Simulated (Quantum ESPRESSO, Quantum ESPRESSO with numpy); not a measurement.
# Strain and the band edges of MgHgSe2 (invented, CuAu-ordered zincblende type)

Aim: how do the band edges of MgHgSe2 (invented, CuAu-ordered zincblende type) move and split under small strains? The cell was relaxed beforehand at this level; its volume lies 11.9 % over that of the starting entry.

Calculated with Quantum ESPRESSO 7.5; DFT PBE, scalar-relativistic, plane waves, GBRV ultrasoft pseudopotentials.

This is a report of a sequence of runs, with most program output left out.

## 1. Set-up

Symmetry: P-4m2, No. 115, tetragonal system. The conventional cell has a = 4.361 Å, b = 4.361 Å, c = 6.046 Å, α = 90.00°, β = 90.00°, γ = 90.00°. Nearest to Mg lie 4 Se at 2.60 Å. Nearest to Hg lie 4 Se at 2.71 Å. Nearest to Se lie 2 Mg at 2.60 Å and 2 Hg at 2.71 Å. Farther neighbours and most contacts between anions are not listed.

## 2. Ground state

The self-consistent density of the unstrained cell, on which its band runs build.

scf.in reads:

```
&CONTROL
  calculation = 'scf'
  prefix      = 'x'
  outdir      = './tmp'
  pseudo_dir  = './pseudo'
  tprnfor     = .true.
  tstress     = .true.
/
&SYSTEM
  ibrav       = 0
  nat         = 4
  ntyp        = 3
  ecutwfc     = 45.0
  ecutrho     = 270.0
  occupations = 'fixed'
  nbnd        = 19
/
&ELECTRONS
  conv_thr         = 1.0d-12
  mixing_beta      = 0.7
  electron_maxstep = 100
/
ATOMIC_SPECIES
 Mg     24.3050  Mg.upf
 Hg    200.5920  Hg.upf
 Se     78.9710  Se.upf
CELL_PARAMETERS angstrom
     4.360780812    0.000000000    0.000000000
     0.000000000    4.360780812    0.000000000
     0.000000000    0.000000000    6.046310794
ATOMIC_POSITIONS crystal
 Mg     0.000000000   0.000000000   0.000000000
 Hg     0.500000000   0.500000000   0.500000000
 Se     0.000000000   0.500000000   0.234718201
 Se     0.500000000   0.000000000   0.765281799
K_POINTS automatic
 6 6 4 0 0 0
```

Command:

```bash
OMP_NUM_THREADS=1 mpirun -n 4 pw.x -nk 4 -in scf.in > scf.out
```

Run time: 22 s. Hardware: 4 MPI ranks of Intel Xeon Platinum 8488C (Sapphire Rapids), shared host; peak memory 0.14 GiB; 86 s of CPU time.

Numbers from this step:

| Property | Result |
| --- | --- |
| free energy | -4360.8438 eV |
| energy per atom | -1090.2109 eV |
| volume per atom | 28.74 Å³ |
| pressure | -0.007000 GPa |
| gap on the ground-state mesh | 0.5294 eV |

At this level the gap is 0.53 eV on the k-mesh of the self-consistent run, which can miss the band edges.

## 3. Curvature at the band edges

The curvature is taken from levels at small steps around each extremum, in 13 directions and at two step lengths.

bands.in reads:

```
&CONTROL
  verbosity = 'high'
  calculation = 'bands'
  prefix      = 'x'
  outdir      = './tmp'
  pseudo_dir  = './pseudo'
/
&SYSTEM
  nbnd = 27
  ibrav       = 0
  nat         = 4
  ntyp        = 3
  ecutwfc     = 45.0
  ecutrho     = 270.0
  occupations = 'fixed'
/
&ELECTRONS
  diago_full_acc = .true.
  diago_thr_init = 1.0d-9
  conv_thr         = 1.0d-12
  mixing_beta      = 0.7
  electron_maxstep = 100
/
ATOMIC_SPECIES
 Mg     24.3050  Mg.upf
 Hg    200.5920  Hg.upf
 Se     78.9710  Se.upf
CELL_PARAMETERS angstrom
     4.360780812    0.000000000    0.000000000
     0.000000000    4.360780812    0.000000000
     0.000000000    0.000000000    6.046310794
ATOMIC_POSITIONS crystal
 Mg     0.000000000   0.000000000   0.000000000
 Hg     0.500000000   0.500000000   0.500000000
 Se     0.000000000   0.500000000   0.234718201
 Se     0.500000000   0.000000000   0.765281799
K_POINTS crystal
 212
   0.000000000  0.000000000  0.000000000 1
   0.005552319  0.000000000  0.000000000 1
   0.000000000  0.005552319  0.000000000 1
   0.000000000  0.000000000  0.007698402 1
   0.003926082  0.003926082  0.000000000 1
   0.003926082 -0.003926082  0.000000000 1
   0.003926082  0.000000000  0.005443592 1
   0.003926082  0.000000000 -0.005443592 1
      [... 204 more points cut here ...]
```

Command:

```bash
OMP_NUM_THREADS=1 mpirun -n 4 pw.x -nk 4 -in bands.in > bands.out
```

Elapsed: 91 s, on 4 MPI ranks; peak memory 0.11 GiB.

This step gave:

```yaml
gap: 0.5294 eV
least_direct_gap_at_the_extrema: 0.5294 eV
```

Principal masses from central differences at 0.008 and 0.03 1/Å; none where several bands meet, where no mass tensor could be fitted or where the gap at the point is too small for a parabola; 0.04 and 0.08 1/Å away from Γ, extrapolated to zero step, since the plane-wave count jumps with k. Band extrema:

```csv
band,point,k1,k2,k3,valleys in the zone,degeneracy,E - E_VBM (eV),direct gap there (eV),m1 (m_e),m2 (m_e),m3 (m_e),DOS mass of one valley (m_e),conductivity mass (m_e),non-parabolicity (1/eV)
conduction,Γ,0,0,0,1,1,0.5294,0.5294,0.0635,0.0635,0.0935,0.0722,0.0711,1.6
conduction,R,0,-0.5,0.5,2,1,1.498,1.873,0.157,0.224,0.491,0.259,0.233,-
valence,Γ,0,0,0,1,2,0,0.5294,-,-,-,-,-,-
valence,R,0,-0.5,0.5,2,1,-0.3747,1.873,1.18,3.94,4,2.65,2.22,-
```

The refined gap is 0.529 eV, within a few meV of the value on the ground-state mesh. Spin–orbit coupling is left out, and with these heavy atoms it can move the edges and change the masses.

## 4. Ground state of the strained cell: uniform, +1 %

Uniform scaling of the cell gives the volume potentials and the stiffness against it.

The cell differs from the one that the last finished run ended in (a 4.361 → 4.404 Å, b 4.361 → 4.404 Å, c 6.046 → 6.107 Å).

relax.in reads:

```
&CONTROL
  calculation   = 'relax'
  prefix        = 'x'
  outdir        = './tmp'
  pseudo_dir    = './pseudo'
  tprnfor       = .true.
  tstress       = .true.
  forc_conv_thr = 1.5d-04
  etot_conv_thr = 1.0d-06
  nstep         = 40
/
&SYSTEM
  ibrav       = 0
  nat         = 4
  ntyp        = 3
  ecutwfc     = 45.0
  ecutrho     = 270.0
  occupations = 'fixed'
  nbnd        = 19
/
&ELECTRONS
  conv_thr         = 1.0d-10
  mixing_beta      = 0.7
  electron_maxstep = 100
/
&IONS
/
ATOMIC_SPECIES
 Mg     24.3050  Mg.upf
 Hg    200.5920  Hg.upf
 Se     78.9710  Se.upf
CELL_PARAMETERS angstrom
     4.404388620    0.000000000    0.000000000
     0.000000000    4.404388620    0.000000000
     0.000000000    0.000000000    6.106773902
ATOMIC_POSITIONS crystal
 Mg     0.000000000   0.000000000   0.000000000
 Hg     0.500000000   0.500000000   0.500000000
 Se     0.000000000   0.500000000   0.234718201
 Se     0.500000000   0.000000000   0.765281799
K_POINTS automatic
 6 6 4 0 0 0
```

Command:

```bash
OMP_NUM_THREADS=1 mpirun -n 4 pw.x -nk 4 -in relax.in > relax.out
```

The job ended after 62 s (4 MPI ranks; peak memory 0.15 GiB).

No atom moved by 0.005 Å in the relaxation.

## 5. Strained cell: uniform, +1 %

The levels at the band extrema in this cell.

bands.in reads:

```
&CONTROL
  verbosity = 'high'
  calculation   = 'bands'
  prefix        = 'x'
  outdir        = './tmp'
  pseudo_dir    = './pseudo'
/
&SYSTEM
  nbnd = 25
  ibrav       = 0
  nat         = 4
  ntyp        = 3
  ecutwfc     = 45.0
  ecutrho     = 270.0
  occupations = 'fixed'
/
&ELECTRONS
  diago_full_acc = .true.
  diago_thr_init = 1.0d-9
  conv_thr         = 1.0d-10
  mixing_beta      = 0.7
  electron_maxstep = 100
/
ATOMIC_SPECIES
 Mg     24.3050  Mg.upf
 Hg    200.5920  Hg.upf
 Se     78.9710  Se.upf
CELL_PARAMETERS angstrom
     4.404388620    0.000000000    0.000000000
     0.000000000    4.404388620    0.000000000
     0.000000000    0.000000000    6.106773902
ATOMIC_POSITIONS crystal
 Mg     0.000000000   0.000000000   0.000000000
 Hg     0.500000000   0.500000000   0.500000000
 Se     0.000000000   0.500000000   0.235112997
 Se     0.500000000   0.000000000   0.764887003
K_POINTS crystal
 2
   0.000000000  0.000000000  0.000000000 1
   0.000000000  0.000000000  0.000000000 1
```

Command:

```bash
OMP_NUM_THREADS=1 mpirun -n 4 pw.x -nk 4 -in bands.in > bands.out
```

Wall time 4.1 s (4 MPI ranks); peak memory 0.15 GiB; 15 s of CPU time.

From the highest filled level of the list; bands 1 to 17 are filled. Levels at the listed points:

```csv
k1,k2,k3,band 15 (eV),band 16 (eV),band 17 (eV),band 18 (eV),band 19 (eV),band 20 (eV)
0,0,0,-0.1629,0,0,0.4663,3.519,3.803
0,0,0,-0.1629,0,0,0.4663,3.519,3.803
```

## 6. Ground state of the strained cell: uniform, -1 %

The same strain reversed: the difference of the two runs gives the linear term.

The cell differs from the one that the last finished run ended in (a 4.404 → 4.317 Å, b 4.404 → 4.317 Å, c 6.107 → 5.986 Å).

Edit relax.in of step 4 so:

```diff
@@ -32,5 +32,5 @@
 CELL_PARAMETERS angstrom
-     4.404388620    0.000000000    0.000000000
-     0.000000000    4.404388620    0.000000000
-     0.000000000    0.000000000    6.106773902
+     4.317173004    0.000000000    0.000000000
+     0.000000000    4.317173004    0.000000000
+     0.000000000    0.000000000    5.985847686
 ATOMIC_POSITIONS crystal
```

Command:

```bash
OMP_NUM_THREADS=1 mpirun -n 4 pw.x -nk 4 -in relax.in > relax.out
```

Wall time 61 s (4 MPI ranks); peak memory 0.15 GiB.

Hardly anything moved in the relaxation; the energy changed by under 0.2 meV an atom.

## 7. Strained cell: uniform, -1 %

Edit bands.in of step 5 so:

```diff
@@ -28,5 +28,5 @@
 CELL_PARAMETERS angstrom
-     4.404388620    0.000000000    0.000000000
-     0.000000000    4.404388620    0.000000000
-     0.000000000    0.000000000    6.106773902
+     4.317173004    0.000000000    0.000000000
+     0.000000000    4.317173004    0.000000000
+     0.000000000    0.000000000    5.985847686
 ATOMIC_POSITIONS crystal
@@ -34,4 +34,4 @@
  Hg     0.500000000   0.500000000   0.500000000
- Se     0.000000000   0.500000000   0.235112997
- Se     0.500000000   0.000000000   0.764887003
+ Se     0.000000000   0.500000000   0.234175494
+ Se     0.500000000   0.000000000   0.765824506
 K_POINTS crystal
```

Command:

```bash
OMP_NUM_THREADS=1 mpirun -n 4 pw.x -nk 4 -in bands.in > bands.out
```

Run time: 3.8 s. Hardware: 4 MPI ranks; peak memory 0.15 GiB.

From the highest filled level of the list; bands 1 to 17 are filled. Levels at the listed points:

```csv
k1,k2,k3,band 15 (eV),band 16 (eV),band 17 (eV),band 18 (eV),band 19 (eV),band 20 (eV)
0,0,0,-0.2155,0,0,0.5941,3.477,3.873
0,0,0,-0.2155,0,0,0.5941,3.477,3.873
```

## 8. Ground state of the strained cell: along x, +1 %

A stretch along x gives the potentials and stresses for that axis.

The cell differs from the one that the last finished run ended in (a 4.317 → 4.404 Å, b 4.317 → 4.361 Å, c 5.986 → 6.046 Å).

Edit relax.in of step 6 so:

```diff
@@ -32,5 +32,5 @@
 CELL_PARAMETERS angstrom
-     4.317173004    0.000000000    0.000000000
-     0.000000000    4.317173004    0.000000000
-     0.000000000    0.000000000    5.985847686
+     4.404388620    0.000000000    0.000000000
+     0.000000000    4.360780812    0.000000000
+     0.000000000    0.000000000    6.046310794
 ATOMIC_POSITIONS crystal
```

Command:

```bash
OMP_NUM_THREADS=1 mpirun -n 4 pw.x -nk 4 -in relax.in > relax.out
```

It took 94 s on 4 MPI ranks; peak memory 0.15 GiB; 6.3 min of CPU time.

Relaxation path:

```csv
step,energy less that of the first step (eV),largest force (eV/Å)
1,0.0000,0.0448
2,-0.0001,0.0384
3,-0.0003,0.0314
4,-0.0004,0.0214
5,-0.0005,0.0078
6,-0.0005,0.0029
```

From the first step to the last the energy fell by 0.001 eV, and the largest move was 0.007 Å (Se3).

## 9. Strained cell: along x, +1 %

Edit bands.in of step 7 so:

```diff
@@ -28,10 +28,10 @@
 CELL_PARAMETERS angstrom
-     4.317173004    0.000000000    0.000000000
-     0.000000000    4.317173004    0.000000000
-     0.000000000    0.000000000    5.985847686
+     4.404388620    0.000000000    0.000000000
+     0.000000000    4.360780812    0.000000000
+     0.000000000    0.000000000    6.046310794
 ATOMIC_POSITIONS crystal
- Mg     0.000000000   0.000000000   0.000000000
- Hg     0.500000000   0.500000000   0.500000000
- Se     0.000000000   0.500000000   0.234175494
- Se     0.500000000   0.000000000   0.765824506
+ Mg     0.000000000   0.000000000  -0.000992381
+ Hg     0.500000000   0.500000000   0.498951623
+ Se     0.000000000   0.500000000   0.235794788
+ Se     0.500000000   0.000000000   0.766245970
 K_POINTS crystal
```

Command:

```bash
OMP_NUM_THREADS=1 mpirun -n 4 pw.x -nk 4 -in bands.in > bands.out
```

It took 4.5 s on 4 MPI ranks; peak memory 0.15 GiB.

From the highest filled level of the list; bands 1 to 17 are filled. Levels at the listed points:

```csv
k1,k2,k3,band 15 (eV),band 16 (eV),band 17 (eV),band 18 (eV),band 19 (eV),band 20 (eV)
0,0,0,-0.1873,-0.0395,0,0.4904,3.47,3.801
0,0,0,-0.1873,-0.0395,0,0.4904,3.47,3.801
```

## 10. Ground state of the strained cell: along x, -1 %

The cell differs from the one that the last finished run ended in (a 4.404 → 4.317 Å).

Edit relax.in of step 8 so:

```diff
@@ -32,3 +32,3 @@
 CELL_PARAMETERS angstrom
-     4.404388620    0.000000000    0.000000000
+     4.317173004    0.000000000    0.000000000
      0.000000000    4.360780812    0.000000000
```

Command:

```bash
OMP_NUM_THREADS=1 mpirun -n 4 pw.x -nk 4 -in relax.in > relax.out
```

Elapsed: 2.1 min, on 4 MPI ranks; peak memory 0.16 GiB; 8.2 min of CPU time.

The steps of the relaxation:

```csv
step,energy less that of the first step (eV),largest force (eV/Å)
1,0.0000,0.0525
2,-0.0002,0.0444
3,-0.0004,0.0355
4,-0.0005,0.0229
5,-0.0006,0.0051
6,-0.0007,0.0028
```

Final coordinates:

```
CELL_PARAMETERS angstrom
4.31717 0.00000 0.00000
0.00000 4.36078 0.00000
0.00000 0.00000 6.04631
ATOMIC_POSITIONS crystal
Mg 0.00000 0.00000 0.00104
Hg 0.50000 0.50000 0.50114
Se 0.00000 0.50000 0.23356
Se 0.50000 0.00000 0.76426
```

First to last step the energy falls by 0.001 eV; the largest move, 0.007 Å, is that of Se3.

## 11. Strained cell: along x, -1 %

Edit bands.in of step 9 so:

```diff
@@ -28,3 +28,3 @@
 CELL_PARAMETERS angstrom
-     4.404388620    0.000000000    0.000000000
+     4.317173004    0.000000000    0.000000000
      0.000000000    4.360780812    0.000000000
@@ -32,6 +32,6 @@
 ATOMIC_POSITIONS crystal
- Mg     0.000000000   0.000000000  -0.000992381
- Hg     0.500000000   0.500000000   0.498951623
- Se     0.000000000   0.500000000   0.235794788
- Se     0.500000000   0.000000000   0.766245970
+ Mg     0.000000000   0.000000000   0.001044026
+ Hg     0.500000000   0.500000000   0.501138491
+ Se     0.000000000   0.500000000   0.233555571
+ Se     0.500000000   0.000000000   0.764261912
 K_POINTS crystal
```

Command:

```bash
OMP_NUM_THREADS=1 mpirun -n 4 pw.x -nk 4 -in bands.in > bands.out
```

Elapsed: 5.3 s, on 4 MPI ranks; peak memory 0.15 GiB.

From the highest filled level of the list; bands 1 to 17 are filled. Levels at the listed points:

```csv
k1,k2,k3,band 15 (eV),band 16 (eV),band 17 (eV),band 18 (eV),band 19 (eV),band 20 (eV)
0,0,0,-0.2294,-0.0423,0,0.5255,3.46,3.862
0,0,0,-0.2294,-0.0423,0,0.5255,3.46,3.862
```

## 12. Ground state of the strained cell: along z, +1 %

A stretch along z gives the potentials and stresses for that axis.

The cell differs from the one that the last finished run ended in (a 4.317 → 4.361 Å, c 6.046 → 6.107 Å).

Edit relax.in of step 10 so:

```diff
@@ -32,5 +32,5 @@
 CELL_PARAMETERS angstrom
-     4.317173004    0.000000000    0.000000000
+     4.360780812    0.000000000    0.000000000
      0.000000000    4.360780812    0.000000000
-     0.000000000    0.000000000    6.046310794
+     0.000000000    0.000000000    6.106773902
 ATOMIC_POSITIONS crystal
```

Command:

```bash
OMP_NUM_THREADS=1 mpirun -n 4 pw.x -nk 4 -in relax.in > relax.out
```

Wall time 76 s (4 MPI ranks); peak memory 0.15 GiB.

## 13. Strained cell: along z, +1 %

Edit bands.in of step 11 so:

```diff
@@ -28,10 +28,10 @@
 CELL_PARAMETERS angstrom
-     4.317173004    0.000000000    0.000000000
+     4.360780812    0.000000000    0.000000000
      0.000000000    4.360780812    0.000000000
-     0.000000000    0.000000000    6.046310794
+     0.000000000    0.000000000    6.106773902
 ATOMIC_POSITIONS crystal
- Mg     0.000000000   0.000000000   0.001044026
- Hg     0.500000000   0.500000000   0.501138491
- Se     0.000000000   0.500000000   0.233555571
- Se     0.500000000   0.000000000   0.764261912
+ Mg     0.000000000   0.000000000   0.000000000
+ Hg     0.500000000   0.500000000   0.500000000
+ Se     0.000000000   0.500000000   0.235043582
+ Se     0.500000000   0.000000000   0.764956418
 K_POINTS crystal
```

Command:

```bash
OMP_NUM_THREADS=1 mpirun -n 4 pw.x -nk 4 -in bands.in > bands.out
```

Elapsed: 4.1 s, on 4 MPI ranks; peak memory 0.15 GiB; 15 s of CPU time.

From the highest filled level of the list; bands 1 to 17 are filled. Levels at the listed points:

```csv
k1,k2,k3,band 15 (eV),band 16 (eV),band 17 (eV),band 18 (eV),band 19 (eV),band 20 (eV)
0,0,0,-0.2019,0,0,0.5019,3.509,3.869
0,0,0,-0.2019,0,0,0.5019,3.509,3.869
```

## 14. Ground state of the strained cell: along z, -1 %

The cell differs from the one that the last finished run ended in (c 6.107 → 5.986 Å).

Edit relax.in of step 12 so:

```diff
@@ -34,3 +34,3 @@
      0.000000000    4.360780812    0.000000000
-     0.000000000    0.000000000    6.106773902
+     0.000000000    0.000000000    5.985847686
 ATOMIC_POSITIONS crystal
```

Command:

```bash
OMP_NUM_THREADS=1 mpirun -n 4 pw.x -nk 4 -in relax.in > relax.out
```

Run time: 69 s. Hardware: 4 MPI ranks; peak memory 0.15 GiB; 4.6 min of CPU time.

## 15. Strained cell: along z, -1 %

Edit bands.in of step 13 so:

```diff
@@ -30,3 +30,3 @@
      0.000000000    4.360780812    0.000000000
-     0.000000000    0.000000000    6.106773902
+     0.000000000    0.000000000    5.985847686
 ATOMIC_POSITIONS crystal
@@ -34,4 +34,4 @@
  Hg     0.500000000   0.500000000   0.500000000
- Se     0.000000000   0.500000000   0.235043582
- Se     0.500000000   0.000000000   0.764956418
+ Se     0.000000000   0.500000000   0.234344659
+ Se     0.500000000   0.000000000   0.765655341
 K_POINTS crystal
```

Command:

```bash
OMP_NUM_THREADS=1 mpirun -n 4 pw.x -nk 4 -in bands.in > bands.out
```

Run time: 4.3 s. Hardware: 4 MPI ranks; peak memory 0.15 GiB; 16 s of CPU time.

From the highest filled level of the list; bands 1 to 17 are filled. Levels at the listed points:

```csv
k1,k2,k3,band 15 (eV),band 16 (eV),band 17 (eV),band 18 (eV),band 19 (eV),band 20 (eV)
0,0,0,-0.173,0,0,0.5565,3.486,3.811
0,0,0,-0.173,0,0,0.5565,3.486,3.811
```

## 16. Deformation potentials

Levels of different cells share no zero. Differences between bands need none; single edges are taken against the potential at the nuclei and a deep semicore band.

This step: DFT PBE, scalar-relativistic, plane waves, GBRV ultrasoft pseudopotentials (Quantum ESPRESSO with numpy post-processing).

This step gave:

```
modulus for uniform scaling (Voigt)     : 43.7 GPa
conduction volume potential             : -0.473 eV, from the deepest semicore band
valence volume potential                : 1.658 eV, from the deepest semicore band
longitudinal constants                  : 69.5, 69.5, 51.6 GPa, along x, y and z of the run's Cartesian frame, ions relaxed
effective acoustic potentials           : 0.55, 2.29 eV, electrons and holes, as the scattering model takes them: the volume part, with a shear part where a uniaxial potential or b and d were obtained; below cubic symmetry the r.m.s. over the strain directions that were run, each counted once
bulk modulus                            : 43.5 GPa
volume deformation potential of the gap : -2.131 eV, dE_gap/dlnV
pressure coefficient of the gap         : 50.8 meV/GPa
```

Central differences at +-0.01; hydro per unit volume strain; mean over a degenerate set; potential at the nuclei: smooth potential under a Gaussian of 0.2 Å, mean over atoms; neither reference gives absolute potentials. Deformation, by row:

```csv
strain,band,point,kx (Å⁻¹),ky (Å⁻¹),kz (Å⁻¹),"dE/d(strain), from the electrostatic potential at the nuclei (eV)",the same from the deepest semicore band (eV),lowest branch less the mean (eV),highest branch less the mean (eV)
hydro,conduction,Γ,0,0,0,-2.594,-0.473,-,-
hydro,valence,Γ,0,0,0,-0.463,1.658,0,0
xx,conduction,Γ,0,0,0,-2.608,-0.35,-,-
xx,valence,Γ,0,0,0,-0.783,1.475,-2.043,2.043
zz,conduction,Γ,0,0,0,-2.549,-0.693,-,-
zz,valence,Γ,0,0,0,0.181,2.037,0,0
```

One per cent more volume, by uniform scaling, moves the gap of 0.53 eV by -21 meV.

## 17. What came out

```
modulus for uniform scaling (Voigt)     : 43.7 GPa
conduction volume potential             : -0.473 eV, from the deepest semicore band
valence volume potential                : 1.658 eV, from the deepest semicore band
longitudinal constants                  : 69.5, 69.5, 51.6 GPa, along x, y and z of the run's Cartesian frame, ions relaxed
effective acoustic potentials           : 0.55, 2.29 eV, electrons and holes, as the scattering model takes them: the volume part, with a shear part where a uniaxial potential or b and d were obtained; below cubic symmetry the r.m.s. over the strain directions that were run, each counted once
bulk modulus                            : 43.5 GPa
volume deformation potential of the gap : -2.131 eV, dE_gap/dlnV
pressure coefficient of the gap         : 50.8 meV/GPa
```

The gap changes by -2.13 eV per unit of uniform volume strain, and by 51 meV per GPa of hydrostatic pressure. Uniform shrinking of the cell opens the gap. Differences between bands need no reference. Shifts of a single edge depend on the reference, and neither one used here is absolute. Spin–orbit coupling is left out, which can shift and split bands of the heavier elements. The structure was built on a prototype and is not known to exist; its stability against other structures was not tested.

[Launcher and loader lines and one remark on files are left out of these logs.]

[Logs are printed without paths, hosts, clocks, repeated set-up lines and the standing remarks that a program may print on its own settings, such as how far it seeks lower states.]

[Hosts, paths, dates, database ids (printed as entryN), source tags and the programs' standing remarks are cut or masked in the printed files.]
